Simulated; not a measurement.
**SnSO (1T monolayer (Janus)): G0W0 under other settings**

Aim: change settings of a G0W0 run on SnSO (1T monolayer (Janus)) and see what moves.

Main program and level: unnamed code; G0W0 on PBE, plane waves, PAW; PAW set soft_1.

In doubt: GW ran without a cut-off Coulomb interaction for the vacuum (step 4), so the values of those runs are not to be relied on.

## 1. The structure

The cell holds 3 atoms: 1 Sn, 1 O and 1 S. Its edges and angles: a = 3.463 Å, b = 3.463 Å, c = 28.200 Å, α = 90.0°, β = 90.0°, γ = 120.0°. Vacuum lies along c.

The structure was relaxed with PBE. The runs that relaxed it are not among those shown. The Coulomb interaction is cut off across the vacuum.

## 2. The base run: 3×3×1 mesh, 263 empty bands, screening to 54 eV, PAW set soft_1 files

Now the one-shot GW correction: screening in the RPA, then the self-energy of the levels asked for. This step takes PAW set soft_1 files.

Contents of input.yaml:

```yaml
crystal:
  lattice:
    - [3.4627542036, 0.0, 0.0]
    - [-1.7313771018, 2.9988331074, 0.0]
    - [0.0, 0.0, 28.2]
  atoms:
    - { symbol: Sn, position: [0.0, 0.0, 0.5105366103] }
    - { symbol: O, position: [0.3333333333, 0.6666666667, 0.5439475184] }
    - { symbol: S, position: [0.6666666667, 0.3333333333, 0.4560524816] }
  periodic: [true, true, false]
kpoints:
  mp_grid: { grid: [3, 3, 1] }
hamiltonian:
  xc: pbe
  pseudopotentials: { kind: paw, paw: { folder: soft_1 } }
scf:
  occupations: { method: fixed }
gw:
  n_empty_bands: 263
  ecut_chi: 54.0
  qp_bands: [v2, c2]
  qp_kpoints: band_edges
  screening: { model: contour_deformation }
```

Launch:

```bash
$ dft run input.yaml --threads 4 --pin off --max-ram 17510MiB --backend cpu --events-out ev --progress --plain --runs-dir out
```

Numbers of over 12 decimals in the logs are rounded to 6 here.

The log of the run:

```text
Engine: dft, aarch64-unknown-linux-gnu
Pseudopotentials: kind: paw
Pseudopotential: Sn, paw, valence charge 14, recommended cutoff 420 eV (normal), soft_1/Sn.paw
Pseudopotential: O, paw, valence charge 6, recommended cutoff 420 eV (normal), soft_1/O.paw
Pseudopotential: S, paw, valence charge 6, recommended cutoff 420 eV (normal), soft_1/S.paw
Functional definition: PBE
  parameter kappa = 0.804
  parameter beta = 0.066725
  exchange = pbe_x(kappa = kappa, mu = beta*pi^2/3)
  correlation = pbe_c(beta = beta)
Crystal: 3 atoms, lattice volume = 292.835 Å³
Basis set: ecut = 420 eV, 5741 PW (Γ)
Bands: 17, of which v1, the nominal top of the filled ones, is band 13 counted from 1 (12 counted from 0)
Symmetry: 6 space group operations
Space group: P3m1 (ITA 156), of the structure as read, at distance tolerance 6.6e-5 Å
k-points: 3 of 9 (time reversal used)
Non-local potential: Sn, projectors of the file, l = 0: 2, l = 1: 2, l = 2: 2, l = 3: 1
Non-local potential: O, projectors of the file, l = 0: 2, l = 1: 2, l = 2: 1
Non-local potential: S, projectors of the file, l = 0: 2, l = 1: 2, l = 2: 1
PAW form: soft (Blöchl's): semilocal exchange-correlation on the pseudo side does not see the compensation charge
PAW one-centre angular grid: Sn, 590 points (default); XC on 64 Gauss nodes
PAW one-centre angular grid: O, 110 points (default); XC on 64 Gauss nodes
PAW one-centre angular grid: S, 110 points (default); XC on 64 Gauss nodes
Initial density: superposition of atomic densities (neutral atoms: chi_scale 0, normalization atom)
Initial wavefunctions: pseudopotential atomic-orbital guess
Functional: x = pbe(κ = 0.804, μ = 0.219515), c = pbe(β = 0.066725)
SCF iter   1: F=—  HF=-7495.353726 eV  |F-HF|=—  |Δ(HF+E_count)|=         —  Δρ=4.71e-2  dr2=7.60e0  ethr=3.10e-3  ⟨swp⟩=7.7  Hψ=313  notcnv=0  defer=5
preconditioner: auto → none  [insulator: Δε(μ)=1.372 eV  Ē_g=17.096 eV  n_scr=16 (ndim 8)  ℏωp=11.1 eV  f_vac=0.778  ε∞_Penn≈1.4]
SCF iter   2: F=—  HF=-7495.027401 eV  |F-HF|=—  |Δ(HF+E_count)|=   3.26e-1  Δρ=5.60e-2  dr2=1.20e1  ethr=3.10e-3  ⟨swp⟩=6.0  Hψ=209  notcnv=0  defer=6
SCF iter   3: F=—  HF=-7493.791618 eV  |F-HF|=—  |Δ(HF+E_count)|=    1.24e0  Δρ=1.49e-2  dr2=3.44e0  ethr=3.10e-3  ⟨swp⟩=6.0  Hψ=184  notcnv=0  defer=5
SCF iter   4: F=—  HF=-7493.389256 eV  |F-HF|=—  |Δ(HF+E_count)|=   4.02e-1  Δρ=8.08e-3  dr2=2.09e-1  ethr=3.10e-3  ⟨swp⟩=4.3  Hψ=109  notcnv=0  defer=6
SCF iter   5: F=—  HF=-7493.360152 eV  |F-HF|=—  |Δ(HF+E_count)|=   2.91e-2  Δρ=3.12e-3  dr2=1.78e-2  ethr=8.05e-4  ⟨swp⟩=3.3  Hψ=114  notcnv=0  defer=6
SCF iter   6: F=—  HF=-7493.358550 eV  |F-HF|=—  |Δ(HF+E_count)|=   1.60e-3  Δρ=8.51e-4  dr2=3.08e-3  ethr=6.83e-5  ⟨swp⟩=3.7  Hψ=108  notcnv=0  defer=6
[...]
NSCF: frozen V_eff on 3 k-points
G₀W₀ screening: q 1/3
[... further progress lines ...]
NSCF: frozen V_eff on 1 k-points
SCF converged after 10 iterations
Free energy (F): -7493.358181 eV
Harris-Foulkes:  -7493.358181 eV  (|F-HF|=1.53e-8)
Internal energy: -7493.358181 eV  (E = F + TS)
E sigma→0 (E₀):  -7493.358181 eV
Fermi energy:    -6.305449 eV
--- Per-component energies (eV) ---
  E_band       = -472.976343
  E_kinetic    = 442.170041
  E_local      = -36290.578029  (includes V_loc(G=0)·N_el)
  E_nonlocal   = 231.807418
  E_hartree    = 17888.206776
  E_xc         = -285.068475
  E_vxc        = -252.810553  (∫ρ·V_xc dr)
  E_paw        = -5143.215611  (= ΣΔE_a)
  E_vpaw       = -379.987016  (= ΣTr[D̂ρ^β])
  E_aug_tail   = 0.001017  (compensation charges beyond the density's cutoff)
  E_ewald      = 15663.318683
  E_smearing   = -0.000000  (= −TS)
  E_closure    = -0.000000  (closes the sum)
  Σ components = -7493.358181   (vs F -7493.358181, Δ=0.00e0)
--- Band table (eV) ---
  k-point 0: bands = [... 9 lower, -8.9353, -7.9096, -6.3054, -6.3054, -5.4762, -1.7322 (-1.7322°), -0.4360, -0.1984]
  k-point 1: bands = [... 9 lower, -9.7433, -8.7772, -7.5465, -6.8573, -4.0961, -1.7622, 0.2257, 1.2749]
  k-point 2: bands = [... 9 lower, -10.3341, -9.9484, -7.7361, -7.3199, -3.3812, -0.2971, 0.5980, 0.8278]
  ° read free of the cell's end (the report's vacuum.weakly_bound_levels)
--- G₀W₀: contour deformation, 7 samples at zero and on the imaginary axis and 1 off it, 9 q-points, 263 empty bands' worth ---
  eigenvalues of the whole cell's RPA ε∞ on this k-mesh (on a slab, of 1 + 4πα/V) = 1.1340, 3.3934, 3.3934; static W/v taken at q = 0 is 0.502696
  gw.qp_kpoints: band_edges: 2 of 3 stored k-points solved, in 1 pass; an edge of the gap read off the rows below is read off those points alone
    valence top: of the k-points left out ik 2 came nearest to being solved in a further pass, in band 13 (counted from 1, as in the quasiparticle table): it holds the edge there only if its correction is more favourable than any solved in that band by at least 0.991 eV; those differ by 0.024 eV
    conduction bottom: of the k-points left out ik 2 came nearest to being solved in a further pass, in band 14 (counted from 1, as in the quasiparticle table): it holds the edge there only if its correction is more favourable than any solved in that band by at least 2.095 eV; those differ by 0.236 eV
  `?` marks the rows in doubt; gw_qp.tsv's column doubts and the gw_qp event give each row's grounds
    ik  band        ε_KS         Σx   Σc(E_QP)       V_xc       Z   E_QP_lin       E_QP  E_QP is
     0    12     -6.3054   -19.1533     2.6554   -16.2218  0.6476    -6.5953    -6.5815  root
     0    13     -6.3054   -19.1533     2.6554   -16.2218  0.6476    -6.5953    -6.5815  root
     0    14     -5.4762   -10.5102    -3.1601   -14.1123  0.6835    -4.9894    -5.0341  root
     0    15     -1.7322    -8.9585    -4.2565   -13.8138  0.6819    -1.0177    -1.1334  root ?
     1    12     -7.5465   -22.0144     4.0923   -17.6683  0.6257    -7.8079    -7.8002  root
     1    13     -6.8573   -19.7869     2.9205   -16.6142  0.6400    -7.1202    -7.1095  root
     1    14     -4.0961   -12.3835    -3.6279   -16.6897  0.6686    -3.2310    -3.4178  root ?
     1    15     -1.7622    -7.8773    -4.1169   -12.5318  0.6858    -1.1455    -1.2245  root
```

Elapsed: 21 s, on 4 threads of Arm Neoverse V1, shared host; peak memory 1.6 GiB.

Numbers from this step:

| Item | Value |
| --- | --- |
| bands summed | 276 |
| plane waves in the screening matrix | 261 |
| q-points in the mesh | 9 |
| G0W0 gap on the mesh | 1.547 eV |
| k of the valence top | 0, 0, 0 |
| k of the conduction bottom | 0, 0, 0 |
| starting gap on the mesh | 0.8293 eV |
| Z at the valence top | 0.6476 |
| Z at the conduction bottom | 0.6835 |
| least direct G0W0 gap on the computed points | 1.547 eV |

The gap on the mesh goes from 0.83 eV to 1.55 eV, a correction of +0.72 eV. Between the two edge states, bare exchange in place of the xc potential would open the gap by 6.53 eV, and correlation takes back 5.82 eV.

## 3. Variant: taller cell

The cell differs from the one that the last finished run ended in (c 28.200 → 40.200 Å).

input.yaml, the sections that differ from step 2:

```yaml
crystal:
  lattice:
    - [3.4627542036, 0.0, 0.0]
    - [-1.7313771018, 2.9988331074, 0.0]
    - [0.0, 0.0, 40.2]
  atoms:
    - { symbol: Sn, position: [0.0, 0.0, 0.5073913535] }
    - { symbol: O, position: [0.3333333333, 0.6666666667, 0.5308288562] }
    - { symbol: S, position: [0.6666666667, 0.3333333333, 0.4691711438] }
  periodic: [true, true, false]
gw:
  n_empty_bands: 376
  ecut_chi: 54.0
  qp_bands: [v2, c2]
  qp_kpoints: band_edges
  screening: { model: contour_deformation }
# kpoints, hamiltonian, scf: as in step 2
```

The log of the run:

```text
[...]
Crystal: 3 atoms, lattice volume = 417.446 Å³
Basis set: ecut = 420 eV, 8145 PW (Γ)
Bands: 17, of which v1, the nominal top of the filled ones, is band 13 counted from 1 (12 counted from 0)
[... 1 set-up line left out ...]
[...]
k-points: 3 of 9 (time reversal used)
[...]
SCF iter   1: F=—  HF=-7495.353241 eV  |F-HF|=—  |Δ(HF+E_count)|=         —  Δρ=3.94e-2  dr2=7.60e0  ethr=3.10e-3  ⟨swp⟩=8.0  Hψ=320  notcnv=0  defer=6
[...]
SCF iter  10: F=-7493.358104 eV  HF=-7493.358104 eV  |F-HF|=2.61e-8  |Δ(HF+E_count)|=   3.57e-7  Δρ=1.95e-6  dr2=3.40e-8  ethr=3.85e-10  ⟨swp⟩=22.0  Hψ=395  notcnv=0
SCF 1 converged in 10 iterations: F = -7493.358104 eV  dr2 = 3.40e-8
[...]
NSCF: frozen V_eff on 3 k-points
G₀W₀ screening: q 1/3
[... further progress lines ...]
[...]
SCF converged after 10 iterations
Free energy (F): -7493.358104 eV
[...]
Internal energy: -7493.358104 eV  (E = F + TS)
E sigma→0 (E₀):  -7493.358104 eV
Fermi energy:    -6.305465 eV
[...]
--- Band table (eV) ---
  k-point 0: bands = [... 9 lower, -8.9353, -7.9096, -6.3055, -6.3055, -5.4762, -1.7322 (-1.7322°), -0.4433, -0.2137]
  k-point 1: bands = [... 9 lower, -9.7433, -8.7772, -7.5465, -6.8573, -4.0961, -1.7622, 0.2257, 1.2734]
  k-point 2: bands = [... 9 lower, -10.3341, -9.9484, -7.7362, -7.3199, -3.3813, -0.2971, 0.5979, 0.8277]
  ° read free of the cell's end (the report's vacuum.weakly_bound_levels)
[...]
0    12     -6.3055   -19.1533     2.6538   -16.2218  0.6476    -6.5971    -6.5832  root
     0    13     -6.3055   -19.1533     2.6538   -16.2218  0.6476    -6.5971    -6.5832  root
     0    14     -5.4762   -10.5102    -3.1623   -14.1123  0.6835    -4.9923    -5.0364  root
     0    15     -1.7322    -8.9583    -4.2574   -13.8135  0.6818    -1.0193    -1.1344  root ?
     1    12     -7.5465   -22.0144     4.0905   -17.6682  0.6257    -7.8100    -7.8022  root
     1    13     -6.8573   -19.7869     2.9186   -16.6142  0.6399    -7.1224    -7.1114  root
     1    14     -4.0961   -12.3835    -3.6298   -16.6897  0.6686    -3.2351    -3.4197  root ?
     1    15     -1.7622    -7.8773    -4.1184   -12.5318  0.6858    -1.1477    -1.2261  root
```

Elapsed: 57 s, on 4 threads; peak memory 2.7 GiB; 3.6 min of CPU time.

The G0W0 gap on the mesh is 1.547 eV.

Against the base:

```csv
setting,base,variant
empty bands,263,376
cell height (Å),28.2,40.2
```

```csv
quantity,variant,base
starting gap on the mesh,0.829,0.829
G0W0 gap on the mesh,1.547,1.547
least direct G0W0 gap on the computed points,1.547,1.547
Z at the valence top,0.648,0.648
Z at the conduction bottom,0.683,0.684
```

## 4. Variant: repeated sheets, Coulomb interaction not cut

The cell differs from the one that the last finished run ended in (c 40.200 → 18.500 Å).

input.yaml, the sections that differ from step 3:

```yaml
crystal:
  lattice:
    - [3.4627542036, 0.0, 0.0]
    - [-1.7313771018, 2.9988331074, 0.0]
    - [0.0, 0.0, 18.5]
  atoms:
    - { symbol: Sn, position: [0.0, 0.0, 0.5160612113] }
    - { symbol: O, position: [0.3333333333, 0.6666666667, 0.5669902713] }
    - { symbol: S, position: [0.6666666667, 0.3333333333, 0.4330097287] }
  periodic: [true, true, true]
gw:
  n_empty_bands: 173
  ecut_chi: 54.0
  qp_bands: [v2, c2]
  qp_kpoints: band_edges
  screening: { model: contour_deformation }
# kpoints, hamiltonian, scf: as in step 3
```

The log of the run:

```text
[...]
Crystal: 3 atoms, lattice volume = 192.108 Å³
Basis set: ecut = 420 eV, 3763 PW (Γ)
Bands: 17, of which v1, the nominal top of the filled ones, is band 13 counted from 1 (12 counted from 0)
[... 1 set-up line left out ...]
[...]
k-points: 3 of 9 (time reversal used)
[...]
SCF iter   1: F=—  HF=-7495.356611 eV  |F-HF|=—  |Δ(HF+E_count)|=         —  Δρ=5.81e-2  dr2=7.56e0  ethr=3.10e-3  ⟨swp⟩=6.7  Hψ=291  notcnv=0  defer=6
[...]
SCF iter  10: F=-7493.358130 eV  HF=-7493.358130 eV  |F-HF|=1.50e-8  |Δ(HF+E_count)|=   1.31e-8  Δρ=2.38e-6  dr2=2.10e-8  ethr=3.85e-10  ⟨swp⟩=9.0  Hψ=278  notcnv=0
SCF 1 converged in 10 iterations: F = -7493.358130 eV  dr2 = 2.10e-8
[...]
G₀W₀ screening: q 1/3
[... further progress lines ...]
[...]
SCF converged after 10 iterations
Free energy (F): -7493.358130 eV
[...]
Internal energy: -7493.358130 eV  (E = F + TS)
E sigma→0 (E₀):  -7493.358130 eV
Fermi energy:    -2.412317 eV
[...]
--- Band table (eV) ---
  k-point 0: bands = [... 9 lower, -5.0449, -4.0194, -2.4123, -2.4123, -1.5843, 2.1608, 3.5010, 3.6153]
  k-point 1: bands = [... 9 lower, -5.8524, -4.8852, -3.6547, -2.9645, -0.2043, 2.1296, 4.1223, 5.1740]
  k-point 2: bands = [... 9 lower, -6.4423, -6.0565, -3.8450, -3.4269, 0.5109, 3.5961, 4.4883, 4.7204]
[...]
0    12     -2.4123   -19.1882     2.7303   -16.2218  0.6491    -2.6576    -2.6485  root
     0    13     -2.4123   -19.1882     2.7303   -16.2218  0.6491    -2.6576    -2.6485  root
     0    14     -1.5843   -10.3939    -3.2448   -14.1124  0.6848    -1.0586    -1.1106  root
     0    15      2.1608    -8.9541    -4.2813   -13.8252  0.6833     2.8544     2.7506  root ?
     1    12     -3.6547   -22.0971     4.1888   -17.6638  0.6267    -3.9056    -3.8993  root
     1    13     -2.9645   -19.8349     3.0020   -16.6132  0.6414    -3.1915    -3.1841  root
     1    14     -0.2043   -12.3262    -3.6764   -16.6893  0.6700     0.6678     0.4823  root ?
     1    15      2.1296    -7.8329    -4.1603   -12.5310  0.6871     2.7425     2.6674  root
```

Wall time 7.7 s (4 threads); peak memory 0.86 GiB; 26 s of CPU time.

Against the base:

```csv
setting,base,variant
empty bands,263,173
cell height (Å),28.2,18.5
Coulomb cut-off,across the vacuum,none
```

```csv
quantity,variant,base
starting gap on the mesh,0.828,0.829
G0W0 gap on the mesh,1.538,1.547
least direct G0W0 gap on the computed points,1.538,1.547
Z at the valence top,0.649,0.648
Z at the conduction bottom,0.685,0.684
```

## 5. Outcome

* base: 1.55 eV, 21 s
* taller cell: 1.55 eV, 57 s
* repeated sheets, Coulomb interaction not cut: 1.54 eV, 7.7 s

**Reading.** Taller cell: the gap moves by −0.001 eV and the time by a factor of 2.7. The variant differs from the base in empty bands and cell height together, so the change can't be laid to one of them. Repeated sheets, Coulomb interaction not cut: the gap moves by −0.01 eV and the time by a factor of 0.36; such settings are too crude to quote. The variant differs from the base in empty bands, cell height and Coulomb cut-off together, so the change can't be laid to one of them. All runs here use a coarse mesh and modest cutoffs; they test settings and are not final values. Mesh or cutoff lie under what a gap needs, so these runs test behaviour and cost; their gaps are not to be quoted. The mesh in the plane is coarse for a sheet; gap and any exciton binding can still move on denser ones. The many-body steps are scalar-relativistic: spin-orbit coupling is not in them.

[Paths, hosts, dates, memory and timing lines, banners, echoed tables and standing remarks are left out of the program output.]

[Logs are printed without paths, hosts, clocks, repeated set-up lines and the standing remarks that a program may print on its own settings, such as how far it seeks lower states.]

[Runs of the session that timed out or met a known fault of the program may be left out.]

[Cells called generated may have been cut or substituted from an entry of the Crystallography Open Database or the Materials Project.]

[Hosts, paths, dates, database ids (printed as entryN), source tags and the programs' standing remarks are cut or masked in the printed files.]
